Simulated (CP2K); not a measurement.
# NEXAFS of 2-cyanopyridine from linear-response TDDFT

Where do the core excitations of 2-cyanopyridine lie (C K edge), and which settings decide that?

Main program and level: CP2K 2026.2; linear-response TDDFT with core-valence separation, all-electron GAPW.

Report form: the programs' logs are mostly left out.

### 1. Set-up

Bond lengths: N1–C2 1.163 Å, C2–C3 1.437 Å, C3–C4 1.390 Å, C4–C5 1.392 Å, C5–C6 1.391 Å, C6–C7 1.386 Å, C3–N8 1.356 Å, C7–N8 1.351 Å, C4–H9 1.086 Å, C5–H10 1.087 Å, C6–H11 1.085 Å, C7–H12 1.087 Å. Angles: N1–C2–C3 177.7°, C2–C3–C4 120.5°, C2–C3–N8 116.0°, C4–C3–N8 123.4°, C3–C4–C5 118.3°, C3–C4–H9 121.1°, C5–C4–H9 120.5°, C4–C5–C6 119.3°, C4–C5–H10 120.4°, C6–C5–H10 120.3°, C5–C6–C7 118.4°, C5–C6–H11 121.0°, C7–C6–H11 120.6°, C6–C7–N8 123.7°.

### 2. Geometry

The start structure is a rough guess, built from the bonding pattern.

run.inp reads:

```
&GLOBAL
  PROJECT mol
  RUN_TYPE GEO_OPT
  PRINT_LEVEL LOW
  PREFERRED_DIAG_LIBRARY SCALAPACK
&END GLOBAL
&MOTION
  &GEO_OPT
    OPTIMIZER BFGS
    MAX_ITER 60
    MAX_FORCE 6.0E-4
    MAX_DR 6.0E-3
    RMS_DR 3.0E-3
  &END GEO_OPT
&END MOTION
&FORCE_EVAL
  &DFT
    BASIS_SET_FILE_NAME BASIS_MOLOPT_UZH
    POTENTIAL_FILE_NAME POTENTIAL_UZH
    CHARGE 0
    &MGRID
      CUTOFF 320
      REL_CUTOFF 40
    &END MGRID
    &SCF
      EPS_SCF 1.0E-6
      MAX_SCF 60
    &END SCF
    &XC
      &XC_FUNCTIONAL PBE
      &END XC_FUNCTIONAL
    &END XC
  &END DFT
  &SUBSYS
    &CELL
      ABC 14 14 14
      PERIODIC XYZ
    &END CELL
    &TOPOLOGY
      &CENTER_COORDINATES
      &END CENTER_COORDINATES
    &END TOPOLOGY
    &COORD
      N     3.692500   -0.070700   -0.079600
      C     2.534100    0.026200   -0.065500
      C     1.098300    0.088600   -0.039700
      C     0.344200   -1.064200    0.147300
      C    -1.043500   -0.950300    0.164500
      C    -1.626400    0.301400   -0.004500
      C    -0.795900    1.395900   -0.184800
      N     0.552600    1.319200   -0.206500
      H     0.820000   -2.031300    0.277200
      H    -1.665300   -1.830100    0.308300
      H    -2.704600    0.422100    0.004100
      H    -1.206000    2.393300   -0.320800
    &END COORD
    &KIND N
      BASIS_SET TZV2P-MOLOPT-PBE-GTH-q5
      POTENTIAL GTH-PBE-q5
    &END KIND
    &KIND C
      BASIS_SET TZV2P-MOLOPT-PBE-GTH-q4
      POTENTIAL GTH-PBE-q4
    &END KIND
    &KIND H
      BASIS_SET TZV2P-MOLOPT-PBE-GTH-q1
      POTENTIAL GTH-PBE-q1
    &END KIND
  &END SUBSYS
&END FORCE_EVAL
```

Started as:

```bash
$ OMP_NUM_THREADS=2 cp2k.psmp -i run.inp -o run.out
```

It took 6 min on 2 threads of Arm Neoverse V1, shared host; peak memory 1.5 GiB; 10 min of CPU time.

The optimisation converged. Bond lengths (Å): N1–C2 1.166, C2–C3 1.443, C3–C4 1.405, C3–N8 1.352, C4–C5 1.394, C5–C6 1.395, C6–C7 1.400, C7–N8 1.340, C–H 1.089 to 1.093.

### 3. C K edge, PBEh(45%), aug-cc-pVDZ

One atom of each bonding pattern is excited: C2 (bonded to C and N), C3 (bonded to 2 C and N), C4 (bonded to 2 C and H), C5 (bonded to 2 C and H), C6 (bonded to 2 C and H) and C7 (bonded to C, N and H).

run.inp reads:

```
&GLOBAL
  PROJECT mol
  RUN_TYPE ENERGY
  PRINT_LEVEL LOW
  PREFERRED_DIAG_LIBRARY SCALAPACK
&END GLOBAL
&FORCE_EVAL
  &DFT
    BASIS_SET_FILE_NAME EMSL_BASIS_SETS
    POTENTIAL_FILE_NAME POTENTIAL
    AUTO_BASIS RI_XAS MEDIUM
    CHARGE 0
    &MGRID
      CUTOFF 300
      REL_CUTOFF 50
      NGRIDS 5
    &END MGRID
    &QS
      METHOD GAPW
    &END QS
    &POISSON
      PERIODIC NONE
      PSOLVER WAVELET
    &END POISSON
    &SCF
      SCF_GUESS ATOMIC
      EPS_SCF 1.0E-07
      MAX_SCF 60
    &END SCF
    &XC
      &XC_FUNCTIONAL
        &HYB_GGA_XC_PBEH
          _BETA 0.45
        &END HYB_GGA_XC_PBEH
      &END XC_FUNCTIONAL
      &HF
        FRACTION 0.45
        &MEMORY
          MAX_MEMORY 4800
        &END MEMORY
      &END HF
    &END XC
    &XAS_TDP
      &DONOR_STATES
        DEFINE_EXCITED BY_INDEX
        ATOM_LIST 2 3 4 5 6 7
        STATE_TYPES 1s 1s 1s 1s 1s 1s
        N_SEARCH 8
        LOCALIZE
      &END DONOR_STATES
      TAMM_DANCOFF T
      N_EXCITED 30
      GRID C 150 200
      &KERNEL
        RI_REGION 3
        &XC_FUNCTIONAL
          &HYB_GGA_XC_PBEH
            _BETA 0.45
          &END HYB_GGA_XC_PBEH
        &END XC_FUNCTIONAL
        &EXACT_EXCHANGE
          FRACTION 0.45
        &END EXACT_EXCHANGE
      &END KERNEL
    &END XAS_TDP
    &LOCALIZE
    &END LOCALIZE
  &END DFT
  &SUBSYS
    &CELL
      ABC 15 15 15
      PERIODIC NONE
    &END CELL
    &TOPOLOGY
      &CENTER_COORDINATES
      &END CENTER_COORDINATES
    &END TOPOLOGY
    &COORD
      N     3.697064   -0.079809   -0.095811
      C     2.534612    0.011070   -0.066314
      C     1.093995    0.092114   -0.033547
      C     0.333042   -1.074892    0.148176
      C    -1.056424   -0.957174    0.160190
      C    -1.627169    0.304885   -0.006677
      C    -0.778143    1.405695   -0.174555
      N     0.559283    1.323411   -0.191012
      H     0.824555   -2.038559    0.273345
      H    -1.683218   -1.837948    0.296566
      H    -2.707962    0.441567   -0.007944
      H    -1.189635    2.409640   -0.302418
    &END COORD
    &KIND N
      BASIS_SET aug-cc-pVDZ
      POTENTIAL ALL
    &END KIND
    &KIND C
      BASIS_SET aug-cc-pVDZ
      POTENTIAL ALL
    &END KIND
    &KIND H
      BASIS_SET aug-cc-pVDZ
      POTENTIAL ALL
    &END KIND
  &END SUBSYS
&END FORCE_EVAL
```

Elapsed: 2.7 min, on 2 threads; peak memory 3 GiB; 4.8 min of CPU time.

220 basis functions. The leading line of an atom is its first one with 35 % of the strongest within 2.5 eV of its lowest line over the strength cut. The first lines with a strength over 0.0015, states within 0.01 eV together:

| atom | energy (eV) | states | strength, one atom |
| --- | --- | --- | --- |
| C2 (bonded to C and N) | 281.80 | 1 | 0.0310 |
|  | 282.41 | 1 | 0.0568 |
|  | 284.40 | 1 | 0.0016 |
|  | 285.31 | 1 | 0.0300 |
|  | 287.09 | 1 | 0.0018 |
|  | 287.15 | 1 | 0.0016 |
|  | 288.02 | 1 | 0.0028 |
| C3 (bonded to 2 C and N) | 282.25 | 1 | 0.0469 |
|  | 286.41 | 1 | 0.0045 |
|  | 286.85 | 1 | 0.0042 |
|  | 287.54 | 1 | 0.0114 |
|  | 287.58 | 1 | 0.0061 |
|  | 288.08 | 1 | 0.0054 |
|  | 288.40 | 1 | 0.0016 |
| C4 (bonded to 2 C and H) | 281.27 | 1 | 0.0522 |
|  | 284.97 | 1 | 0.0126 |
|  | 286.04 | 1 | 0.0031 |
|  | 286.21 | 1 | 0.0025 |
|  | 286.56 | 1 | 0.0044 |
|  | 286.66 | 1 | 0.0041 |
|  | 287.82 | 2 | 0.0052 |
| C5 (bonded to 2 C and H) | 281.17 | 1 | 0.0541 |
|  | 284.91 | 1 | 0.0125 |
|  | 286.35 | 1 | 0.0029 |
|  | 286.68 | 1 | 0.0046 |
|  | 286.77 | 1 | 0.0021 |
|  | 287.05 | 1 | 0.0064 |
|  | 287.60 | 1 | 0.0017 |
| C6 (bonded to 2 C and H) | 281.11 | 1 | 0.0494 |
|  | 284.70 | 1 | 0.0125 |
|  | 285.89 | 1 | 0.0019 |
|  | 286.13 | 1 | 0.0024 |
|  | 286.31 | 1 | 0.0096 |
|  | 286.82 | 1 | 0.0023 |
|  | 287.64 | 1 | 0.0054 |
| C7 (bonded to C, N and H) | 281.70 | 1 | 0.0563 |
|  | 285.57 | 1 | 0.0118 |
|  | 286.51 | 1 | 0.0036 |
|  | 287.20 | 1 | 0.0047 |
|  | 287.24 | 1 | 0.0019 |
|  | 287.32 | 1 | 0.0038 |
|  | 287.46 | 1 | 0.0053 |

On this uncorrected scale the thresholds (GW2X ionisation energy less its shift, from the run below) lie at C2 287.4, C3 288.6, C4 287.3, C5 287.4, C6 287.2 and C7 287.8 eV; lines above them are discretised continuum.

Broadened with Gaussians of full width 0.5 eV, alike atoms added (oscillator strength per eV; rows of zeros left out):

| E (eV) | sum | C2 | C3 | C4 |
| --- | --- | --- | --- | --- |
| 280.50 | 0.002 | 0.000 | 0.000 | 0.000 |
| 280.75 | 0.042 | 0.000 | 0.000 | 0.005 |
| 281.00 | 0.200 | 0.000 | 0.000 | 0.044 |
| 281.25 | 0.278 | 0.002 | 0.000 | 0.097 |
| 281.50 | 0.190 | 0.021 | 0.000 | 0.054 |
| 281.75 | 0.177 | 0.057 | 0.006 | 0.008 |
| 282.00 | 0.140 | 0.055 | 0.045 | 0.000 |
| 282.25 | 0.179 | 0.087 | 0.088 | 0.000 |
| 282.50 | 0.141 | 0.097 | 0.043 | 0.000 |
| 282.75 | 0.037 | 0.030 | 0.005 | 0.001 |
| 283.00 | 0.006 | 0.002 | 0.000 | 0.001 |
| 283.25 | 0.003 | 0.000 | 0.000 | 0.000 |
| 283.50 | 0.001 | 0.000 | 0.000 | 0.000 |
| 284.00 | 0.001 | 0.000 | 0.000 | 0.000 |
| 284.25 | 0.005 | 0.002 | 0.000 | 0.000 |
| 284.50 | 0.024 | 0.003 | 0.001 | 0.002 |
| 284.75 | 0.057 | 0.003 | 0.001 | 0.014 |
| 285.00 | 0.074 | 0.020 | 0.000 | 0.023 |
| 285.25 | 0.079 | 0.054 | 0.000 | 0.010 |
| 285.50 | 0.062 | 0.039 | 0.000 | 0.001 |
| 285.75 | 0.031 | 0.008 | 0.000 | 0.003 |
| 286.00 | 0.030 | 0.001 | 0.001 | 0.009 |
| 286.25 | 0.054 | 0.000 | 0.007 | 0.013 |
| 286.50 | 0.065 | 0.001 | 0.010 | 0.017 |
| 286.75 | 0.058 | 0.002 | 0.010 | 0.013 |
| 287.00 | 0.056 | 0.007 | 0.007 | 0.004 |
| 287.25 | 0.067 | 0.009 | 0.014 | 0.003 |
| 287.50 | 0.080 | 0.005 | 0.033 | 0.005 |
| 287.75 | 0.070 | 0.003 | 0.026 | 0.010 |
| 288.00 | 0.054 | 0.006 | 0.015 | 0.010 |
| 288.25 | 0.053 | 0.006 | 0.011 | 0.011 |
| 288.50 | 0.057 | 0.003 | 0.008 | 0.018 |
| 288.75 | 0.058 | 0.003 | 0.007 | 0.022 |
| 289.00 | 0.076 | 0.008 | 0.017 | 0.017 |
| 289.25 | 0.090 | 0.011 | 0.029 | 0.013 |
| 289.50 | 0.083 | 0.007 | 0.028 | 0.014 |
| 289.75 | 0.091 | 0.002 | 0.022 | 0.026 |
| 290.00 | 0.080 | 0.001 | 0.020 | 0.021 |
| 290.25 | 0.063 | 0.002 | 0.018 | 0.007 |
| 290.50 | 0.077 | 0.002 | 0.016 | 0.004 |

### 4. GW2X correction, C K edge

Changed: GW2X switched on. The orbitals of the earlier run with this functional and basis are copied in, so most of the SCF is skipped.

run.inp, as its differences from that of step 3:

```diff
@@ -25,3 +25,3 @@
     &SCF
-      SCF_GUESS ATOMIC
+      SCF_GUESS RESTART
       EPS_SCF 1.0E-07
@@ -64,2 +64,4 @@
       &END KERNEL
+      &GW2X
+      &END GW2X
     &END XAS_TDP
```

Wall time 65 s (2 threads); peak memory 3.2 GiB; 1.9 min of CPU time.

The closing ENERGY line (-338.443 Ha) differs from the SCF total energy (-340.181 Ha); it is printed after the GW2X step and isn't used here.

Against PBEh(45%) in aug-cc-pVDZ, the leading lines move by +6.47 eV (C2, to 288.27), +5.45 eV (C3, to 287.70), +5.71 eV (C4, to 286.98), +5.85 eV (C5, to 287.02), +5.74 eV (C6, to 286.85) and +5.78 eV (C7, to 287.48).

```csv
atom,GW2X shift (eV),core ionisation energy (eV),leading line (eV),term value (eV)
C2,6.47,293.83,288.27,5.56
C3,5.46,294.07,287.70,6.37
C4,5.71,293.03,286.98,6.05
C5,5.86,293.29,287.02,6.27
C6,5.74,292.91,286.85,6.06
C7,5.77,293.58,287.48,6.10
```

### 5. Another basis, C K edge

Changed: basis from aug-cc-pVDZ to pc-1.

run.inp, as its differences from that of step 3:

```diff
@@ -92,3 +92,3 @@
     &KIND N
-      BASIS_SET aug-cc-pVDZ
+      BASIS_SET pc-1
       POTENTIAL ALL
@@ -96,3 +96,3 @@
     &KIND C
-      BASIS_SET aug-cc-pVDZ
+      BASIS_SET pc-1
       POTENTIAL ALL
@@ -100,3 +100,3 @@
     &KIND H
-      BASIS_SET aug-cc-pVDZ
+      BASIS_SET pc-1
       POTENTIAL ALL
```

Run time: 84 s. Hardware: 2 threads; peak memory 1.8 GiB.

Against PBEh(45%) in aug-cc-pVDZ, the leading lines move by -0.31 eV (C2, to 281.49), -0.36 eV (C3, to 281.89), -0.33 eV (C4, to 280.94), -0.34 eV (C5, to 280.83), -0.35 eV (C6, to 280.76) and -0.34 eV (C7, to 281.36); the strength of C2's goes from 0.0310 to 0.0328.

```
                     atom  energy (eV)  states  strength, one atom
   C2 (bonded to C and N)       281.49       1              0.0328
                                282.09       1              0.0610
                                285.01       1              0.0343
                                286.32       1              0.0037
 C3 (bonded to 2 C and N)       281.89       1              0.0506
                                286.18       1              0.0039
                                287.42       1              0.0189
                                287.58       1              0.0127
 C4 (bonded to 2 C and H)       280.94       1              0.0553
                                285.23       1              0.0219
                                286.01       1              0.0016
                                287.05       1              0.0037
 C5 (bonded to 2 C and H)       280.83       1              0.0574
                                285.18       1              0.0198
                                286.88       1              0.0039
                                286.92       1              0.0083
 C6 (bonded to 2 C and H)       280.76       1              0.0524
                                285.00       1              0.0207
                                286.42       1              0.0111
                                286.75       1              0.0015
C7 (bonded to C, N and H)       281.36       1              0.0601
                                285.99       1              0.0225
                                287.05       1              0.0036
                                287.26       1              0.0077
```

### 6. Full TDDFT, C K edge

Changed: the Tamm–Dancoff approximation dropped. The orbitals of the earlier run with this functional and basis are copied in, so most of the SCF is skipped.

run.inp, as its differences from that of step 3:

```diff
@@ -25,3 +25,3 @@
     &SCF
-      SCF_GUESS ATOMIC
+      SCF_GUESS RESTART
       EPS_SCF 1.0E-07
@@ -50,3 +50,3 @@
       &END DONOR_STATES
-      TAMM_DANCOFF T
+      TAMM_DANCOFF F
       N_EXCITED 30
```

It took 60 s on 2 threads; peak memory 2.9 GiB.

Against PBEh(45%) in aug-cc-pVDZ, the leading lines move by 0.00 eV (C2, to 281.80), -0.01 eV (C3, to 282.24), 0.00 eV (C4, to 281.27), 0.00 eV (C5, to 281.17), 0.00 eV (C6, to 281.11) and 0.00 eV (C7, to 281.70).

### 7. The C K edge level by level

| level | exact exchange (%) | C2 (eV) | C3 (eV) | C4 (eV) | C5 (eV) | C6 (eV) | C7 (eV) |
| --- | --- | --- | --- | --- | --- | --- | --- |
| PBEh(45%) | 45 | 281.80 | 282.25 | 281.27 | 281.17 | 281.11 | 281.70 |
| PBEh(45%) + GW2X | 45 | 288.27 | 287.70 | 286.98 | 287.02 | 286.85 | 287.48 |

Leading lines.

### 8. Outcome

| Property | Result |
| --- | --- |
| C 1s ionisation energy, PBEh(45%) + GW2X | C2 293.83, C3 294.07, C4 293.03, C5 293.29, C6 292.91 and C7 293.58 eV |
| C K edge, leading lines, PBEh(45%) + GW2X | C2 288.27 eV, C3 287.70 eV, C4 286.98 eV, C5 287.02 eV, C6 286.85 eV and C7 287.48 eV |

What this shows: At PBEh(45%) + GW2X the leading lines run from C6 (bonded to 2 C and H) to C2 (bonded to C and N) over 1.42 eV. Not shown: PBE at the C K edge, which gave a spurious low root or one that runs against the share of exact exchange. Lines are vertical, at one geometry, with no vibrational structure. GW2X ionisation energies and lines can be off by 1 to 2 eV either way, and a good line position may hide errors that cancel. These values hold no scalar relativity, about 0.1 eV for C 1s. Rydberg lines, and the discretised continuum above threshold, depend on the basis and the box.

[Logs are printed without paths, hosts, clocks, repeated set-up lines and the standing remarks that a program may print on its own settings, such as how far it seeks lower states.]

[Hosts, paths, dates, database ids (printed as entryN), source tags and the programs' standing remarks are cut or masked in the printed files.]
